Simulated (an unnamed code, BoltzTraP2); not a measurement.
## Band extrema and thermoelectric coefficients of TiSi (invented, zincblende type)

Aim: where do the bands of TiSi (invented, zincblende type) have their extrema, how heavy are electrons and holes, and what Seebeck coefficient follows?

Main program and level: unnamed code; DFT PBEsol, scalar-relativistic, plane waves, PAW.

## Step 1: Starting point

Symmetry: F-43m, No. 216, cubic system. The conventional cell has a = 6.328 Å, b = 6.328 Å, c = 6.328 Å, α = 90.00°, β = 90.00°, γ = 90.00°. Nearest to Ti lie 4 Si at 2.74 Å. Nearest to Si lie 4 Ti at 2.74 Å. Farther neighbours are not listed.

## Step 2: A first look on a coarse mesh

A cheap first run: it tells metal from semiconductor and sets the mesh and the occupations of what follows.

input.yaml

```yaml
crystal:
  lattice:
    - [0.0, 3.16388, 3.16388]
    - [3.16388, 0.0, 3.16388]
    - [3.16388, 3.16388, 0.0]
  atoms:
    - { symbol: Ti, position: [0.0, 0.0, 0.0] }
    - { symbol: Si, position: [0.75, 0.75, 0.75] }
kpoints:
  mp_grid: { grid: [6, 6, 6] }
hamiltonian:
  xc: pbesol
scf:
  occupations: { method: gaussian, width: 0.1 }
output:
  forces: true
  stress: true
  eigenvalues: true
```

The run is started by

```
$ dft run input.yaml --threads 2 --pin off --max-ram 5120MiB --backend cpu --events-out ev --progress --plain --runs-dir out
```

Numbers of over 12 decimals in the logs are rounded to 6 here.

The log of the run:

```text
Engine: dft, aarch64-unknown-linux-gnu
Pseudopotentials: kind: paw
Pseudopotential: Ti, paw, valence charge 12, recommended cutoff 420 eV (normal), Ti.paw
Pseudopotential: Si, paw, valence charge 4, recommended cutoff 420 eV (normal), Si.paw
Functional definition: PBEsol
  exchange = pbesol_x
  correlation = pbesol_c
Crystal: 2 atoms, lattice volume = 63.342 Å³
Basis set: ecut = 420 eV, 1243 PW (Γ), exchange–correlation on 60×60×60 points (8 copies of the dense FFT grid, shifted against one another)
Bands: 12, of which v1, the nominal top of the filled ones, is band 8 counted from 1 (7 counted from 0)
Symmetry: 24 space group operations
Space group: F-43m (ITA 216), of the structure as read, at distance tolerance 4.0e-5 Å
k-points: 16 of 216 (time reversal used)
Non-local potential: Ti, projectors of the file, l = 0: 3, l = 1: 2, l = 2: 3, l = 3: 1
Non-local potential: Si, projectors of the file, l = 0: 2, l = 1: 2, l = 2: 2
PAW form: soft (Blöchl's): semilocal exchange-correlation on the pseudo side does not see the compensation charge
PAW frozen core: Ti, regenerated for the run's functional, and the local potential with it (the file was generated under x = pbe(κ = 0.804, μ = 0.219515), c = pbe(β = 0.066725))
PAW frozen core: Si, regenerated for the run's functional, and the local potential with it (the file was generated under x = pbe(κ = 0.804, μ = 0.219515), c = pbe(β = 0.066725))
PAW one-centre angular grid: Ti, 590 points (default); XC on 64 Gauss nodes
PAW one-centre angular grid: Si, 110 points (default); XC on 64 Gauss nodes
Initial density: superposition of atomic densities (neutral atoms: chi_scale 0, normalization atom), corrected by the library's trained network
Initial wavefunctions: pseudopotential atomic-orbital guess
Functional: x = pbesol(κ = 0.804, μ = 0.123457), c = pbesol(β = 0.046)
SCF iter   1: F=—  HF=-3093.295890 eV  |F-HF|=—  |Δ(HF+E_count)|=         —  Δρ=4.84e-3  dr2=1.72e-2  ethr=1.77e-3  ⟨swp⟩=5.1  Hψ=1047  notcnv=0
preconditioner: auto → none  [insulator: Δε(μ)=0.406 eV  Ē_g=3.597 eV  σ=0.100 eV  W_gap=1.00  n_scr=14 (ndim 8)  ℏωp=13.2 eV  f_vac=0.000  D(μ)=0.02/eV (n_scr^D=0)  ε∞_Penn≈14.5]
SCF iter   2: F=—  HF=-3093.294807 eV  |F-HF|=—  |Δ(HF+E_count)|=   1.08e-3  Δρ=1.41e-3  dr2=7.08e-4  ethr=1.08e-4  ⟨swp⟩=1.0  Hψ=320  notcnv=0
SCF iter   3: F=—  HF=-3093.295091 eV  |F-HF|=—  |Δ(HF+E_count)|=   2.85e-4  Δρ=4.45e-4  dr2=8.66e-5  ethr=4.43e-6  ⟨swp⟩=2.2  Hψ=236  notcnv=0
SCF iter   4: F=—  HF=-3093.295134 eV  |F-HF|=—  |Δ(HF+E_count)|=   4.28e-5  Δρ=4.75e-5  dr2=8.07e-7  ethr=5.41e-7  ⟨swp⟩=2.2  Hψ=228  notcnv=0
iter 5 did not close the SCF: its close was put off for the readings that it lacked (scf_convergence_deferred on its scf_iter line)
SCF iter   5: F=-3093.295135 eV  HF=-3093.295135 eV  |F-HF|=1.65e-8  |Δ(HF+E_count)|=   4.38e-7  Δρ=7.54e-6  dr2=3.08e-8  ethr=5.04e-9  ⟨swp⟩=3.0  Hψ=333  notcnv=0
SCF iter   6: F=-3093.295135 eV  HF=-3093.295135 eV  |F-HF|=4.74e-10  |Δ(HF+E_count)|=   2.30e-9  Δρ=1.39e-6  dr2=1.10e-9  ethr=1.92e-10  ⟨swp⟩=2.0  Hψ=637  notcnv=0
SCF 1 converged in 6 iterations: F = -3093.295135 eV  dr2 = 1.10e-9
  greatest PAW one-centre occupation: 0.999 electrons in one spin orbital (limit 2), on the Ti atom at site 0 (counted from 0), in its partial waves of l = 0
SCF converged after 6 iterations
Free energy (F): -3093.295135 eV
Harris-Foulkes:  -3093.295135 eV  (|F-HF|=4.74e-10)
Internal energy: -3093.294973 eV  (E = F + TS)
E sigma→0 (E₀):  -3093.295054 eV
Entropy (-TS):   -0.000161 eV (-0.081 meV/atom)
Fermi energy:    3.655760 eV
--- Per-component energies (eV) ---
  E_band       = -275.973078
  E_kinetic    = 301.740591
  E_local      = -1404.212045  (includes V_loc(G=0)·N_el)
  E_nonlocal   = 36.350598
  E_hartree    = 561.536678
  E_xc         = -145.880346
  E_vxc        = -161.002438  (∫ρ·V_xc dr)
  E_paw        = -1520.729567  (= ΣΔE_a)
  E_vpaw       = -171.922281  (= ΣTr[D̂ρ^β])
  E_aug_tail   = 0.000126  (compensation charges beyond the density's cutoff)
  E_ewald      = -922.271953
  E_core_change = 0.170945  (= ΣΔE_core)
  E_smearing   = -0.000161  (= −TS)
  E_closure    = 0.000000  (closes the sum)
  Σ components = -3093.295135   (vs F -3093.295135, Δ=0.00e0)
--- Forces (eV/Å), atoms counted from 1 ---
  atom   1  Ti    -0.00000000     0.00000000     0.00000000
  atom   2  Si    -0.00000000    -0.00000000     0.00000000
  max |Σ_I F_I| component: 3.15e-16 eV/Å
--- Stress (GPa, compression-positive) ---
      -11.370369       0.000000      -0.000000
        0.000000     -11.370369       0.000000
       -0.000000       0.000000     -11.370369
  P = ⅓ Tr σ = -11.3704 GPa (-113.704 kbar)
--- Band table (eV; the first three rows and the last of 16) ---
  k-point 0: bands = [... 4 lower, -3.5120, 2.8557, 2.8557, 2.8557, 4.3851, 4.3851, 7.5827, 8.1545]
  k-point 1: bands = [... 4 lower, -3.3050, 2.5360, 2.9215, 2.9215, 4.3606, 4.3606, 6.6036, 7.7430]
  k-point 2: bands = [... 4 lower, -2.8110, 1.8938, 3.0229, 3.0229, 4.4142, 4.4142, 5.1774, 7.0692]
  k-point 15: bands = [... 4 lower, -2.1433, 1.8730, 2.8095, 3.4392, 3.8483, 4.3703, 4.6922, 5.1315]
```

Run time: 0.81 s. Hardware: 2 threads of Arm Neoverse V2, shared host; peak memory 0.29 GiB; 1.4 s of CPU time.

In the SCF lines HF is the Harris–Foulkes energy and dr2 the Hartree energy of the density residual, in eV; the loop may stop once dr2 is under the threshold and the program's other checks hold. Hψ counts applications of the Hamiltonian.

Numbers from this step:

```
free energy                         : -3093.2951 eV
energy at zero smearing             : -3093.2951 eV
pressure                            : -11.37 GPa
energy per atom                     : -1546.6475 eV
volume per atom                     : 31.67 Å³
VBM k                               : 0, -0.5, -0.5
CBM k                               : 0.1667, -0.5, -0.3333
gap on the ground-state mesh        : 0.3772 eV
direct gap on the ground-state mesh : 0.4091 eV
```

The cell starts stretched (-11.4 GPa), and the mesh shows a gap of 0.38 eV.

## Step 3: Rough relaxation

The start is far from rest, so a rough relaxation on the coarse mesh comes first.

Changes to input.yaml since step 2:

```diff
@@ -18 +18,6 @@
   eigenvalues: true
+relax:
+  adjacent_minimum: "off"
+  f_tol: 0.05
+  max_steps: 80
+  cell: { stress_tol: 0.5 }
```

The log of the run:

```text
[...]
Crystal: 2 atoms, lattice volume = 63.342 Å³
Basis set: ecut = 420 eV, 1243 PW (Γ), exchange–correlation on 60×60×60 points (8 copies of the dense FFT grid, shifted against one another)
Bands: 12, of which v1, the nominal top of the filled ones, is band 8 counted from 1 (7 counted from 0)
Symmetry: 24 space group operations
[...]
k-points: 16 of 216 (time reversal used)
[...]
SCF iter   1: F=—  HF=-3093.295890 eV  |F-HF|=—  |Δ(HF+E_count)|=         —  Δρ=4.84e-3  dr2=1.72e-2  ethr=1.77e-3  ⟨swp⟩=5.1  Hψ=1047  notcnv=0
[...]
SCF iter   6: F=-3093.295135 eV  HF=-3093.295135 eV  |F-HF|=4.84e-10  |Δ(HF+E_count)|=   2.22e-9  Δρ=1.39e-6  dr2=1.10e-9  ethr=1.91e-10  ⟨swp⟩=2.0  Hψ=637  notcnv=0
SCF 1 converged in 6 iterations: F = -3093.295135 eV  dr2 = 1.10e-9
[...]
relax step   1: F+E_penalty+E_count = -3093.29513468 eV  Δ(F+E_penalty+E_count) = +0.000e0 eV  max|allowed force component| = 1.168e-16 eV/Å  Δτ_max = 0.0000 Å  P = -11.370 GPa  Ω = 63.342 Å³  (6 SCF iters, dr2 threshold 1.00e-7 eV, accepted)
Crystal: 2 atoms, lattice volume = 54.522 Å³
Basis set: ecut = 420 eV, 1067 PW (Γ), exchange–correlation on 60×60×60 points (8 copies of the dense FFT grid, shifted against one another)
[...]
iter 1 solved again at ethr=2.83e-4 eV; its pass at ethr=3.10e-3 eV (dr2=4.52e-2 eV) is discarded
[...]
SCF iter   6: F=-3093.834917 eV  HF=-3093.834917 eV  |F-HF|=7.95e-10  |Δ(HF+E_count)|=   2.32e-8  Δρ=1.53e-6  dr2=1.29e-9  ethr=1.58e-10  ⟨swp⟩=1.9  Hψ=593  notcnv=0
SCF 2 converged in 6 iterations: F = -3093.834917 eV  dr2 = 1.29e-9
relax step   2: F+E_penalty+E_count = -3093.83491668 eV  Δ(F+E_penalty+E_count) = -5.398e-1 eV  max|allowed force component| = 5.609e-17 eV/Å  Δτ_max = 0.0000 Å  P = -7.623 GPa  Ω = 54.522 Å³  energy of the carried Pulay correction = +5.886e-4 eV  (6 SCF iters, dr2 threshold 2.00e-7 eV, accepted)
Crystal: 2 atoms, lattice volume = 46.562 Å³
Basis set: ecut = 420 eV, 941 PW (Γ), exchange–correlation on 60×60×60 points (8 copies of the dense FFT grid, shifted against one another)
[...]
SCF iter   6: F=-3094.043600 eV  HF=-3094.043600 eV  |F-HF|=5.00e-8  |Δ(HF+E_count)|=   4.13e-7  Δρ=1.30e-5  dr2=1.28e-7  ethr=1.25e-9  ⟨swp⟩=5.0  Hψ=863  notcnv=0
SCF 3 converged in 6 iterations: F = -3094.043600 eV  dr2 = 1.28e-7
relax step   3: F+E_penalty+E_count = -3094.04360043 eV  Δ(F+E_penalty+E_count) = -2.087e-1 eV  max|allowed force component| = 7.401e-17 eV/Å  Δτ_max = 0.0000 Å  P = +0.229 GPa  Ω = 46.562 Å³  energy of the carried Pulay correction = +1.201e-3 eV  (6 SCF iters, dr2 threshold 2.00e-7 eV, accepted)
Basis set: ecut = 420 eV, 941 PW (Γ), exchange–correlation on 54×54×54 points (8 copies of the dense FFT grid, shifted against one another)
[...]
SCF iter   6: F=-3094.042925 eV  HF=-3094.042925 eV  |F-HF|=0.00e0  |Δ(HF+E_count)|=  5.00e-12  Δρ=1.07e-7  dr2=8.26e-12  ethr=1.24e-12  ⟨swp⟩=2.0  Hψ=559  notcnv=0
SCF 4 converged in 6 iterations: F = -3094.042925 eV  dr2 = 8.26e-12
relax step   4: F+E_penalty+E_count = -3094.04292472 eV  Δ(F+E_penalty+E_count) = +6.757e-4 eV  max|allowed force component| = 8.327e-17 eV/Å  Δτ_max = 0.0000 Å  P = +0.223 GPa  Ω = 46.562 Å³  stress off target by 2.23e-1 GPa  SCF on the basis re-selected at this cell (its energy is not comparable with the rows above)  (6 SCF iters)
basis re-selected at this cell: Δ(F+E_penalty+E_count) = +6.757e-4 eV, ΔP = -0.005 GPa vs the last step (what re-selecting the basis moved, of the pressure what is left beyond the Pulay correction that the steps carried, after the strain that the cell walked since its last selection, with what the two solves' SCF thresholds leave and, on support functions, any second-order correction that the steps lacked; it is no measure of the basis error at this ecutwfc). The dense FFT grid was sized anew with the basis: this SCF ran on 27×27×27 points, the steps before it on 30×30×30, so part of this shift can come from that change (see relax.cell in the input reference). [rest of the remark cut]
SCF converged after 6 iterations
Free energy (F): -3094.042925 eV
[...]
Internal energy: -3094.039754 eV  (E = F + TS)
E sigma→0 (E₀):  -3094.041339 eV
Entropy (-TS):   -0.003171 eV (-1.585 meV/atom)
Fermi energy:    6.231653 eV
[...]
--- Stress (GPa, compression-positive) ---
        0.223183      -0.000000      -0.000000
       -0.000000       0.223183      -0.000000
       -0.000000      -0.000000       0.223183
  P = ⅓ Tr σ = 0.2232 GPa (2.232 kbar)
--- Band table (eV; the first three rows and the last of 16) ---
  k-point 0: bands = [... 4 lower, -1.8373, 5.1985, 5.1985, 5.1985, 7.2566, 7.2566, 11.9989, 12.5972]
  k-point 1: bands = [... 4 lower, -1.5321, 4.8193, 5.2998, 5.2998, 7.2059, 7.2059, 10.5452, 12.0139]
  k-point 2: bands = [... 4 lower, -0.7785, 4.0319, 5.4387, 5.4387, 7.3081, 7.3081, 8.5284, 11.0326]
  k-point 15: bands = [... 4 lower, 0.2975, 3.9141, 5.3292, 5.9909, 6.3515, 7.3210, 7.8531, 8.4493]
--- Relaxed structure (3 steps of the walk, 3 accepted, 1 SCFs on fresh bases) ---
  F+E_penalty+E_count = -3094.04292472 eV   max|allowed force component| = 8.327e-17 eV/Å   (the final SCF, on the basis selected at the relaxed cell)
  cell:  # Å, volume = 46.5620 Å³
    - [0, 2.855402, 2.855402]
    - [2.855402, 0, 2.855402]
    - [2.855402, 2.855402, 0]
  atoms:
    - { symbol: Ti, position: [0, 0, 0] }
    - { symbol: Si, position: [0.75, 0.75, 0.75] }
```

Elapsed: 3.4 s, on 2 threads; peak memory 0.31 GiB; 6.3 s of CPU time.

Step by step:

```csv
step,energy less that of the first step (eV),largest force component (eV/Å),pressure (GPa),volume (Å³)
1,0.0000,0.0000,-11.37,63.34
2,-0.5398,0.0000,-7.62,54.52
3,-0.7485,0.0000,0.23,46.56
4*,-0.7478,0.0000,0.22,46.56
```

Relaxation steps marked * repeat the geometry before them on a plane-wave basis chosen anew for their cell, so energy and pressure can jump there.

The run keeps the 24 symmetry operations that it works with, so distortions that break them were not tested.

```csv
"conventional cell, symmetrised",before,after,change
a (Å),6.328,5.711,-9.8 %
b (Å),6.328,5.711,-9.8 %
c (Å),6.328,5.711,-9.8 %
volume (Å³/atom),31.67,23.28,-26.5 %
```

Final coordinates:

```
Ti Si
1.0
     0.00000    2.85540    2.85540
     2.85540    0.00000    2.85540
     2.85540    2.85540    0.00000
Ti Si
1 1
Direct
  0.00000 0.00000 0.00000
  0.75000 0.75000 0.75000
```

This step gave:

```
free energy                         : -3094.0429 eV
energy at zero smearing             : -3094.0413 eV
smearing term TS                    : 0.003171 eV
pressure                            : 0.2232 GPa
energy per atom                     : -1547.0207 eV
volume per atom                     : 23.28 Å³
CBM k                               : 0, -0.5, -0.5
gap on the ground-state mesh        : 0.03791 eV
direct gap on the ground-state mesh : 0.03791 eV
```

The relaxation ends with a pressure of 0.22 GPa.

(Part 1 of 3 ends here.)

[Launcher and loader lines and one remark on files are left out of these logs.]

[Logs are printed without paths, hosts, clocks, repeated set-up lines and the standing remarks that a program may print on its own settings, such as how far it seeks lower states.]

[Hosts, paths, dates, database ids (printed as entryN), source tags and the programs' standing remarks are cut or masked in the printed files.]
